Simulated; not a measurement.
# One crystal, many levels of theory: Si2MoAs4 (MoSi2N4-type monolayer)

Wanted: a ladder of band gaps for Si2MoAs4 (MoSi2N4-type monolayer), cheapest first.

Calculated with an electronic-structure code; density functionals, hybrids and G0W0, plane waves, PAW.

Most raw output is cut from this account.

In doubt: masses and optical values from hybrid runs of this build are listed as unsure (step 8), which bears on the screening that GW takes from such a start.

### Step 1. Starting point

The cell holds 7 atoms: 1 Mo, 4 As and 2 Si. Cell: a = 3.620 Å, b = 3.620 Å, c = 43.000 Å, α = 90.0°, β = 90.0°, γ = 120.0°. Vacuum lies along c.

The structure was relaxed with PBE. The runs that relaxed it are not among those shown. The Coulomb interaction is cut off across the vacuum.

### Step 2. PBE on the 6×6×1 mesh

Levels along a band path, at the cheap level, show where the edges lie and whether the meshes to come will hold them.

This step: DFT, PBE, plane waves, PAW; PAW set soft_1.

File input.yaml:

```yaml
crystal:
  lattice:
    - [3.620359107, 0.0, 0.0]
    - [-1.8101795535, 3.1353229575, 0.0]
    - [0.0, 0.0, 43.0]
  atoms:
    - { symbol: Mo, position: [0.0, 0.0, 0.5] }
    - { symbol: As, position: [0.3333333333, 0.6666666667, 0.5347391276] }
    - { symbol: As, position: [0.3333333333, 0.6666666667, 0.4652608724] }
    - { symbol: Si, position: [0.3333333333, 0.6666666667, 0.5894971082] }
    - { symbol: Si, position: [0.3333333333, 0.6666666667, 0.4105028918] }
    - { symbol: As, position: [0.6666666667, 0.3333333333, 0.615340177] }
    - { symbol: As, position: [0.6666666667, 0.3333333333, 0.384659823] }
  periodic: [true, true, false]
kpoints:
  mp_grid: { grid: [6, 6, 1] }
  band_path:
    path:
      - [0, 0, 0]
      - [0.5, 0, 0]
      - [0.3333333333333, 0.3333333333333, 0]
      - [0, 0, 0]
    npoints: 10
hamiltonian:
  xc: pbe
  pseudopotentials: { kind: paw, paw: { folder: soft_1 } }
scf:
  occupations: { method: fermi_dirac, width: 0.02 }
  n_extra_bands: 6
output:
  eigenvalues: true
  forces: true
  stress: true
  write_density: true
  write_potential: true
  elf: true
  volumetric_format: npy
```

Launch:

```bash
$ dft run input.yaml --threads 4 --pin off --max-ram 17510MiB --backend cpu --events-out ev --progress --plain --runs-dir out
```

Wall time 17 s (4 threads of Arm Neoverse V1, shared host); peak memory 1.1 GiB.

This step gave:

```yaml
filled_bands: 41
gap: 0.5934 eV
valence_top_at: K
conduction_bottom_at: K
least_direct_gap: 0.5934 eV
cell_height: 43 Å
thickness_between_outer_atoms: 9.919 Å
ionisation_potential_top_face: 4.837 eV
electron_affinity_top_face: 4.243 eV
```

The gap is direct, at (0.333, 0.333, 0.000).

### Step 3. PBE+SOC on the 9×9×1 mesh

The many-body steps leave out spin-orbit coupling, so its effect is taken from a two-component run, with twice the bands.

This step: DFT, PBE with spin-orbit coupling, plane waves, PAW; PAW set soft_1.

Edit input.yaml of step 2 so:

```diff
@@ -15,3 +15,3 @@
 kpoints:
-  mp_grid: { grid: [6, 6, 1] }
+  mp_grid: { grid: [9, 9, 1] }
   band_path:
@@ -25,6 +25,9 @@
   xc: pbe
-  pseudopotentials: { kind: paw, paw: { folder: soft_1 } }
+  pseudopotentials: { kind: paw_fr, paw: { folder: soft_1 } }
 scf:
   occupations: { method: fermi_dirac, width: 0.02 }
-  n_extra_bands: 6
+  n_extra_bands: 12
+magnetization:
+  noncollinear: true
+  spin_orbit: true
 output:
@@ -33,5 +36 @@
   stress: true
-  write_density: true
-  write_potential: true
-  elf: true
-  volumetric_format: npy
```

Wall time 3.1 min (4 threads); peak memory 3.7 GiB; 12 min of CPU time.

Numbers from this step:

| Item | Value |
| --- | --- |
| filled bands | 82 |
| gap | 0.4985 eV |
| valence top at | K |
| conduction bottom at | K |
| least direct gap | 0.4985 eV |
| cell height | 43 Å |
| thickness between outer atoms | 9.919 Å |
| ionisation potential (top face) | 4.751 eV |
| electron affinity (top face) | 4.252 eV |

The gap stands −0.09 eV against PBE.

### Step 4. r2SCAN on the 9×9×1 mesh

The meta-GGA depends on the orbitals through the kinetic-energy density, which usually opens the gap somewhat.

This step: DFT, r2SCAN, plane waves, PAW; PAW set soft_1.

input.yaml, the sections that differ from step 3:

```yaml
kpoints:
  mp_grid: { grid: [9, 9, 1] }
  band_path:
    path: [[0.0, 0.0, 0.0], [0.5, 0.0, 0.0], [0.3333333333, 0.3333333333, 0.0]]
    npoints: 1
hamiltonian:
  xc: r2scan
  pseudopotentials: { kind: paw, paw: { folder: soft_1 } }
scf:
  occupations: { method: fixed }
  n_extra_bands: 6
# crystal, output: as in step 3
# magnetization: removed
```

It took 27 s on 4 threads; peak memory 1.8 GiB.

Numbers from this step:

| Property | Result |
| --- | --- |
| gap | 0.6646 eV |
| valence top at | K |
| conduction bottom at | K |
| least direct gap | 0.6646 eV |
| ionisation potential (top face) | 5.036 eV |
| electron affinity (top face) | 4.372 eV |

The gap stands +0.07 eV against PBE.

### Step 5. HSE06 on the 6×6×1 mesh

HSE06 mixes in a quarter of exact exchange at short range. Exchange couples all pairs of k points, which makes a full band path dear, so levels are read on the mesh and at chosen points.

This step: DFT, HSE06, plane waves, PAW; PAW set soft_1.

Edit input.yaml of step 4 so:

```diff
@@ -15,3 +15,3 @@
 kpoints:
-  mp_grid: { grid: [9, 9, 1] }
+  mp_grid: { grid: [6, 6, 1] }
   band_path:
@@ -20,3 +20,3 @@
 hamiltonian:
-  xc: r2scan
+  xc: hse06
   pseudopotentials: { kind: paw, paw: { folder: soft_1 } }
@@ -25,5 +25,4 @@
   n_extra_bands: 6
+  convergence: { dr2_threshold: 1.0e-10 }
 output:
   eigenvalues: true
-  forces: true
-  stress: true
```

Elapsed: 3.2 min, on 4 threads; peak memory 8.7 GiB.

Numbers from this step:

| Quantity | Value |
| --- | --- |
| gap | 0.8471 eV |
| valence top at | K |
| conduction bottom at | K |
| least direct gap | 0.8471 eV |
| ionisation potential (top face) | 5.143 eV |
| electron affinity (top face) | 4.296 eV |

The gap stands +0.25 eV against PBE.

### Step 6. PBE0 on the 6×6×1 mesh

PBE0 differs from HSE06 by long-range exchange, so the pair shows what that tail is worth.

This step: DFT, PBE0, plane waves, PAW; PAW set soft_1.

Edit input.yaml of step 5 so:

```diff
@@ -20,3 +20,3 @@
 hamiltonian:
-  xc: hse06
+  xc: pbe0
   pseudopotentials: { kind: paw, paw: { folder: soft_1 } }
@@ -25,3 +25,2 @@
   n_extra_bands: 6
-  convergence: { dr2_threshold: 1.0e-10 }
 output:
```

Run time: 3.1 min. Hardware: 4 threads; peak memory 8.7 GiB; 12 min of CPU time.

This step gave:

- gap: 1.429 eV
- valence top at: K
- conduction bottom at: K
- least direct gap: 1.429 eV
- ionisation potential (top face): 5.438 eV
- electron affinity (top face): 4.009 eV

The gap stands +0.84 eV against PBE.

### Step 7. G0W0@PBE, 6×6×1 mesh, 580 empty bands, screening to 65 eV, PAW set soft_1 files

Now the one-shot GW correction: screening in the RPA, then the self-energy of the levels asked for. This step takes PAW set soft_1 files.

This step: G0W0 on PBE, plane waves, PAW; PAW set soft_1.

Edit input.yaml of step 6 so:

```diff
@@ -16,7 +16,4 @@
   mp_grid: { grid: [6, 6, 1] }
-  band_path:
-    path: [[0.0, 0.0, 0.0], [0.5, 0.0, 0.0], [0.3333333333, 0.3333333333, 0.0]]
-    npoints: 1
 hamiltonian:
-  xc: pbe0
+  xc: pbe
   pseudopotentials: { kind: paw, paw: { folder: soft_1 } }
@@ -24,4 +21,8 @@
   occupations: { method: fixed }
-  n_extra_bands: 6
-output:
-  eigenvalues: true
+  convergence: { dr2_threshold: 1.0e-10 }
+gw:
+  n_empty_bands: 580
+  ecut_chi: 65.0
+  qp_bands: [v2, c2]
+  qp_kpoints: band_edges
+  screening: { model: contour_deformation }
```

Wall time 18 min (4 threads); peak memory 7.8 GiB.

Numbers from this step:

- bands summed: 621
- plane waves in the screening matrix: 615
- G0W0 gap on the mesh: 1.022 eV
- k of the valence top: 0.3333, 0.3333, 0
- k of the conduction bottom: 0.3333, 0.3333, 0
- starting gap on the mesh: 0.5934 eV
- least direct G0W0 gap on the computed points: 1.022 eV

The gap on the mesh goes from 0.59 eV to 1.02 eV, a correction of +0.43 eV. The program marks an edge row as in doubt. Between the two edge states, bare exchange in place of the xc potential would open the gap by 3.57 eV, and correlation takes back 3.14 eV.

### Step 8. G0W0@HSE06, 6×6×1 mesh, 269 empty bands, screening to 39 eV, PAW set soft_1 files

The same correction from a different start measures what one shot leaves open. Bands and cutoff are not those of the step before, so part of the change comes from them.

This step: G0W0 on HSE06, plane waves, PAW; PAW set soft_1.

Edit input.yaml of step 7 so:

```diff
@@ -17,3 +17,3 @@
 hamiltonian:
-  xc: pbe
+  xc: hse06
   pseudopotentials: { kind: paw, paw: { folder: soft_1 } }
@@ -21,6 +21,5 @@
   occupations: { method: fixed }
-  convergence: { dr2_threshold: 1.0e-10 }
 gw:
-  n_empty_bands: 580
-  ecut_chi: 65.0
+  n_empty_bands: 269
+  ecut_chi: 39.0
   qp_bands: [v2, c2]
```

Elapsed: 13 min, on 4 threads; peak memory 12 GiB; 51 min of CPU time.

Numbers from this step:

| Quantity | Value |
| --- | --- |
| bands summed | 310 |
| plane waves in the screening matrix | 253 |
| G0W0 gap on the mesh | 1.185 eV |
| k of the valence top | 0.3333, 0.3333, 0 |
| k of the conduction bottom | 0.3333, 0.3333, 0 |
| starting gap on the mesh | 0.8472 eV |
| least direct G0W0 gap on the computed points | 1.185 eV |

Against the run with 6×6×1 mesh, 580 empty bands, screening to 65 eV, PAW set soft_1 files on PBE, the gap moves by +0.16 eV, while the start moved by +0.25 eV.

### Step 9. The ladder

Times are wall times on 4 threads of Arm Neoverse V1, shared host, good to a factor of about two. G0W0 rows are gaps on the mesh, lowered by the amount that the mesh misses the start's edges, a rough step that assumes the same correction there, and left as they are where G0W0 moved an edge. Each GW time includes its own self-consistent start, and the row with a band path holds that path's cost.

```tsv
level	mesh	empty bands, cutoff	gap (eV)	least direct gap (eV)	time
PBE	6×6×1	-	0.59	0.59	17 s
PBE+SOC	9×9×1	-	0.50	0.50	3.1 min
r2SCAN	9×9×1	-	0.66	0.66	27 s
HSE06	6×6×1	-	0.85	0.85	3.2 min
PBE0	6×6×1	-	1.43	1.43	3.1 min
G0W0@PBE	6×6×1	580, 65 eV	1.02	-	18 min
G0W0@HSE06	6×6×1	269, 39 eV	1.18	-	13 min
```

### Step 10. Outcome

```
PBE              : 0.59 eV
PBE+SOC          : 0.50 eV
r2SCAN           : 0.66 eV
HSE06            : 0.85 eV
PBE0             : 1.43 eV
G0W0@PBE         : 1.02 eV (621 bands)
G0W0@HSE06       : 1.18 eV (310 bands)
how G0W0 is read : gap on the mesh, lowered by the amount that the mesh misses the start's edges, a rough step that assumes the same correction there
known limits     : not at the basis limit; coarse mesh for a sheet; no spin-orbit coupling
```

**Reading.** The lowest rung within 0.25 eV of G0W0@PBE is HSE06 (0.85 eV). Of the functionals, HSE06 lies nearest G0W0@PBE (−0.18 eV), at 0.18 times its time. The G0W0 values span 0.16 eV over their starting points, which themselves span 0.25 eV; the highest and lowest are at different counts of bands, so the spread is not like for like. PBE0 lies 0.58 eV above HSE06, from the long-range exchange that HSE06 screens away. Spin-orbit coupling changes the PBE gap by −0.09 eV; only rows marked SOC hold it. The G0W0 rows differ in bands and cutoff, so their differences hold a basis part of either sign. Bands and cutoff are finite, so the gap is not at the basis limit. The miss can reach some tenths of an eV and take either sign; the mesh is an error of its own. Mesh or cutoff lie under what a gap needs, so these runs test behaviour and cost; their gaps are not to be quoted. The mesh in the plane is coarse for a sheet; gap and any exciton binding can still move on denser ones. The program marks a band-edge row as in doubt, so the gap is less sure than its digits.

[Paths, hosts, dates, memory and timing lines, banners, echoed tables and standing remarks are left out of the program output.]

[Logs are printed without paths, hosts, clocks, repeated set-up lines and the standing remarks that a program may print on its own settings, such as how far it seeks lower states.]

[Runs of the session that timed out or met a known fault of the program may be left out.]

[Cells called generated may have been cut or substituted from an entry of the Crystallography Open Database or the Materials Project.]

[Hosts, paths, dates, database ids (printed as entryN), source tags and the programs' standing remarks are cut or masked in the printed files.]
